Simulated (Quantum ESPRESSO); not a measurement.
**Magnetic state of NiTe2 (Melonite) from several starts**

Aim: find out which collinear order of NiTe2 (Melonite) costs least.

Main program and level: Quantum ESPRESSO 7.5; LDA with U = 6 eV on Ni d (ortho-atomic projectors); plane waves with GBRV 1.5 LDA potentials, no spin-orbit coupling.

The database entry behind the starting cell differs from later determinations by our own check (c about 0.7 % long), so it need not match the best structure at ambient conditions.

### Step 1. The structure

Symmetry: P-3m1, No. 164, trigonal system. The conventional cell has a = 3.861 Å, b = 3.861 Å, c = 5.297 Å, α = 90.00°, β = 90.00°, γ = 120.00°. Nearest to Ni lie 6 Te at 2.59 Å. Te has 3 Ni at 2.59 Å nearest. Farther neighbours and most contacts between anions are not listed.

The cell comes from the Crystallography Open Database.

### Step 2. Run 1, typed as ferro +

The signs are those of the starting moments on the seeded atoms, the atoms that are given a moment.

Input file pw.in:

```
&CONTROL
  calculation = 'scf'
  prefix = 'pwscf'
  outdir = './tmp'
  pseudo_dir = './pseudo'
  disk_io = 'nowf'
/
&SYSTEM
  ibrav = 0
  celldm(1) = 8
  nat = 3
  ntyp = 2
  ecutwfc = 40
  ecutrho = 280
  nbnd = 23
  occupations = 'smearing'
  smearing = 'fd'
  degauss = 0.00367493
  nspin = 2
  starting_magnetization(1) = 0.1111
  starting_magnetization(2) = 0
/
&ELECTRONS
  conv_thr = 6d-09
  electron_maxstep = 150
  mixing_beta = 0.3
/
ATOMIC_SPECIES
Ni     58.6934 ni_lda_v1.4.uspp.F.UPF
Te    127.6000 te_lda_v1.uspp.F.UPF
CELL_PARAMETERS alat
   0.9120290708975    0.0000000000000    0.0000000000000
  -0.4560145354488    0.7898403443844    0.0000000000000
   0.0000000000000    0.0000000000000    1.2512349102678
ATOMIC_POSITIONS crystal
Ni      0.0000000000    0.0000000000    0.0000000000
Te      0.3333333333    0.6666666667    0.2500000000
Te      0.6666666667    0.3333333333    0.7500000000
K_POINTS automatic
6 6 6 0 0 0
HUBBARD {ortho-atomic}
U Ni-3d 6.0000
```

On the command line:

```console
> OMP_NUM_THREADS=1 mpirun -n 4 pw.x -nk 4 -in pw.in > pw.out
```

The log of the run:

```text
Program PWSCF v.7.5 starts

     Message from routine setup:
     using ibrav=0 with symmetry is DISCOURAGED, use correct ibrav instead

     K-points division:     npool     =       4
     Subspace diagonalization in iterative solution of the eigenvalue problem:

     G-vector sticks info
     --------------------
     sticks:   dense  smooth     PW     G-vecs:    dense   smooth      PW
     Sum        1039     583    187                36443    15767    2621

     Using Slab Decomposition

     bravais-lattice index     =            0
     lattice parameter (alat)  =       8.0000  a.u.
     unit-cell volume          =     461.4842 (a.u.)^3
     number of atoms/cell      =            3
     number of atomic types    =            2
     number of electrons       =        30.00
     number of Kohn-Sham states=           23
     kinetic-energy cutoff     =      40.0000  Ry
     charge density cutoff     =     280.0000  Ry
     scf convergence threshold =      6.0E-09
     mixing beta               =       0.3000
     number of iterations used =            8  plain     mixing
     Exchange-correlation= SLA  PZ   NOGX NOGC
                           (   1   1   0   0   0   0   0)
     Hubbard projectors: ortho-atomic
     Hubbard parameters of DFT+U (Dudarev formulation) in eV:
     U(Ni-3d) =  6.0000

     Internal variables: lda_plus_u =T, lda_plus_u_kind = 0

     Internal variables: orbital_resolved =F, hub_pot_fix =F, apply_U = F

     celldm(1)=   8.000000  celldm(2)=   0.000000  celldm(3)=   0.000000
     celldm(4)=   0.000000  celldm(5)=   0.000000  celldm(6)=   0.000000

     crystal axes: (cart. coord. in units of alat)
               a(1) = (   0.912029   0.000000   0.000000 )
               a(2) = (  -0.456015   0.789840   0.000000 )
               a(3) = (   0.000000   0.000000   1.251235 )

     reciprocal axes: (cart. coord. in units 2 pi/alat)
               b(1) = (  1.096456  0.633039 -0.000000 )
               b(2) = (  0.000000  1.266079  0.000000 )
               b(3) = (  0.000000 -0.000000  0.799210 )

     PseudoPot. # 1 for Ni read from file:
     ni_lda_v1.4.uspp.F.UPF
     Pseudo is Ultrasoft + core correction, Zval = 18.0
     Generated by new atomic code, or converted to UPF format
     Using radial grid of  865 points,  6 beta functions with:
                l(1) =   0
                l(2) =   0
                l(3) =   1
                l(4) =   1
                l(5) =   2
                l(6) =   2
     Q(r) pseudized with 10 coefficients,  rinner =    0.980   0.980   0.980
                                                       0.980   0.980

     PseudoPot. # 2 for Te read from file:
     te_lda_v1.uspp.F.UPF
     Pseudo is Ultrasoft + core correction, Zval =  6.0
     Generated by new atomic code, or converted to UPF format
     Using radial grid of  891 points,  5 beta functions with:
                l(1) =   0
                l(2) =   0
                l(3) =   1
                l(4) =   1
                l(5) =   2
     Q(r) pseudized with  6 coefficients,  rinner =    1.800   1.800   1.800
                                                       1.800   1.800

     atomic species   valence    mass     pseudopotential
     Ni               18.00    58.69340     Ni( 1.00)
     Te                6.00   127.60000     Te( 1.00)

     Starting magnetic structure
     atomic species   magnetization
     Ni              0.111
     Te              0.000

     12 Sym. Ops., with inversion, found

   Cartesian axes

     site n.     atom                  positions (alat units)
         1        Ni     tau(   1) = (   0.0000000   0.0000000   0.0000000  )
         2        Te     tau(   2) = (  -0.0000000   0.5265602   0.3128087  )
         3        Te     tau(   3) = (   0.4560145   0.2632801   0.9384262  )

     number of k points=    34  Fermi-Dirac smearing, width (Ry)=  0.0037
                       cart. coord. in units 2pi/alat
        k(    1) = (   0.0000000   0.0000000   0.0000000), wk =   0.0046296
        k(    2) = (   0.0000000   0.0000000   0.1332017), wk =   0.0092593
        k(    3) = (   0.0000000   0.0000000   0.2664035), wk =   0.0092593
        k(    4) = (   0.0000000   0.0000000  -0.3996052), wk =   0.0046296
        k(    5) = (   0.0000000   0.2110131   0.0000000), wk =   0.0277778
        [... 29 further k-points ...]

     Dense  grid:    36443 G-vectors     FFT dimensions: (  40,  40,  54)

     Smooth grid:    15767 G-vectors     FFT dimensions: (  30,  30,  45)

     Check: negative core charge=   -0.000002
     Generating pointlists ...
     new r_m :   0.2526 (alat units)  2.0211 (a.u.) for type    1
     new r_m :   0.2526 (alat units)  2.0211 (a.u.) for type    2

     Initial potential from superposition of free atoms

     starting charge      27.9996, renormalised to      30.0000

     STARTING HUBBARD OCCUPATIONS:

     =================== HUBBARD OCCUPATIONS ===================
     ------------------------ ATOM    1 ------------------------
     Tr[ns(  1)] (up, down, total) =   5.00000  3.00000  8.00000
     Atomic magnetic moment for atom   1 =   2.00000
     [... lines left out ...]
     Number of occupied Hubbard levels =    8.0000

     Atomic wfc used for Hubbard projectors are orthogonalized

     Starting wfcs are   21 randomized atomic wfcs +    2 random wfcs

     Self-consistent Calculation

     iteration #  1     ecut=    40.00 Ry     beta= 0.30
     Davidson diagonalization with overlap
     ethr =  1.00E-02,  avg # of iterations =  6.2

     =================== HUBBARD OCCUPATIONS ===================
     ------------------------ ATOM    1 ------------------------
     Tr[ns(  1)] (up, down, total) =   2.07922  0.53051  2.60972
     Atomic magnetic moment for atom   1 =   1.54871
     [... lines left out ...]
     Number of occupied Hubbard levels =    2.6097

     total energy              =    -383.28288804 Ry
     estimated scf accuracy    <      36.73790045 Ry

     total magnetization       =     1.62 Bohr mag/cell
     absolute magnetization    =     1.84 Bohr mag/cell

     iteration #  2     ecut=    40.00 Ry     beta= 0.30
     Davidson diagonalization with overlap
     ethr =  1.00E-02,  avg # of iterations =  3.0

     total energy              =    -395.20102797 Ry
     estimated scf accuracy    <      22.36047352 Ry

     total magnetization       =     0.06 Bohr mag/cell
     absolute magnetization    =     0.12 Bohr mag/cell

     iteration #  3     ecut=    40.00 Ry     beta= 0.30
     Davidson diagonalization with overlap
     ethr =  1.00E-02,  avg # of iterations =  2.0

     total energy              =    -395.25682595 Ry
     estimated scf accuracy    <       5.53683513 Ry

     total magnetization       =     0.15 Bohr mag/cell
     absolute magnetization    =     0.17 Bohr mag/cell

     [... further iterations left out ...]

     iteration # 22     ecut=    40.00 Ry     beta= 0.30
     Davidson diagonalization with overlap
     ethr =  9.59E-10,  avg # of iterations =  3.3

     total energy              =    -396.11992068 Ry
     estimated scf accuracy    <       0.00000002 Ry

     total magnetization       =    -0.00 Bohr mag/cell
     absolute magnetization    =     0.00 Bohr mag/cell

     iteration # 23     ecut=    40.00 Ry     beta= 0.30
     Davidson diagonalization with overlap
     ethr =  8.27E-11,  avg # of iterations =  4.0

     total energy              =    -396.11992203 Ry
     estimated scf accuracy    <       0.00000022 Ry

     total magnetization       =     0.00 Bohr mag/cell
     absolute magnetization    =     0.00 Bohr mag/cell

     iteration # 24     ecut=    40.00 Ry     beta= 0.30
     Davidson diagonalization with overlap
     ethr =  8.27E-11,  avg # of iterations =  3.3

     total energy              =    -396.11992277 Ry
     estimated scf accuracy    <          6.7E-09 Ry

     total magnetization       =    -0.00 Bohr mag/cell
     absolute magnetization    =     0.00 Bohr mag/cell

     iteration # 25     ecut=    40.00 Ry     beta= 0.30
     Davidson diagonalization with overlap
     ethr =  2.25E-11,  avg # of iterations =  2.1

     Magnetic moment per site  (integrated on atomic sphere of radius R)
     atom   1 (R=0.253)  charge= 17.0513  magn=  0.0003
     atom   2 (R=0.253)  charge=  2.8127  magn= -0.0000
     atom   3 (R=0.253)  charge=  2.8127  magn= -0.0000

     End of self-consistent calculation

     =================== HUBBARD OCCUPATIONS ===================
     ------------------------ ATOM    1 ------------------------
     Tr[ns(  1)] (up, down, total) =   4.45420  4.45393  8.90813
     Atomic magnetic moment for atom   1 =   0.00027
     [... lines left out ...]
     Number of occupied Hubbard levels =    8.9081

     [... lines left out ...]
     the Fermi energy is     9.0613 ev

!    total energy              =    -396.11992280 Ry
     estimated scf accuracy    <          9.8E-10 Ry
     smearing contrib. (-TS)   =      -0.00063615 Ry
     internal energy E=F+TS    =    -396.11928666 Ry

     The total energy is F=E-TS. E is the sum of the following terms:
     one-electron contribution =    -347.01686386 Ry
     hartree contribution      =     187.08281809 Ry
     xc contribution           =     -64.08440499 Ry
     ewald contribution        =    -172.29741308 Ry
     Hubbard energy            =       0.19657719 Ry

     total magnetization       =     0.00 Bohr mag/cell
     absolute magnetization    =     0.00 Bohr mag/cell

     convergence has been achieved in  25 iterations

=------------------------------------------------------------------------------=
   JOB DONE.
=------------------------------------------------------------------------------=
```

Run time: 30 s. Hardware: 4 MPI ranks of Intel Xeon Platinum 8488C (Sapphire Rapids), shared host; peak memory 0.47 GiB.

Spin moment in the atom's sphere by atom:

| atom | spin moment in the atom's sphere (μB) |
| --- | --- |
| Ni1 | 0.0003 |
| Te2 | 0.0000 |
| Te3 | 0.0000 |

Read from the output:

```
smearing term TS       : 0.008655 eV
magnetization          : 0 μB
absolute magnetization : 0 μB
final state            : non-magnetic
```

Valence density in the ac plane at fractional y = 0.000, with atoms of Ni within 0.2 Å of it. It is the smooth field of the valence electrons, not physical close to the nuclei.

Ten steps, logarithmic in the rise over the least value, from '_' (0 e/Å³) to '@' (38 e/Å³), each cell a mean:
```
@@%%==::..__________..::**%%
##++--....__________....--**
--::......................::
....____............______..
__________..........________
__________........__________
______________..____________
____________________________
____________________________
____________________________
____________________________
____________________________
____________......__________
__________..........________
__________..........________
::........................::
++==::....__________....--==
@@##==....__________..::++%%
@@@@++::..__________..--##@@
```
Columns run along a (3.9 Å), rows up along c (5.3 Å). Atoms in or near the plane, at fractional coordinates: Ni at (0.00, 0.00).

(Continued in part 2 of 2.)

[Logs and program files are shortened in this print: banners, set-up blocks, solver, clock and traceback lines can be left out without a mark of their own.]

[Logs are printed without paths, hosts, clocks, repeated set-up lines and the standing remarks that a program may print on its own settings, such as how far it seeks lower states.]

[Hosts, paths, dates, database ids (printed as entryN), source tags and the programs' standing remarks are cut or masked in the printed files.]

[Where a cell is said to come from a database of computed structures, the database is the Materials Project.]
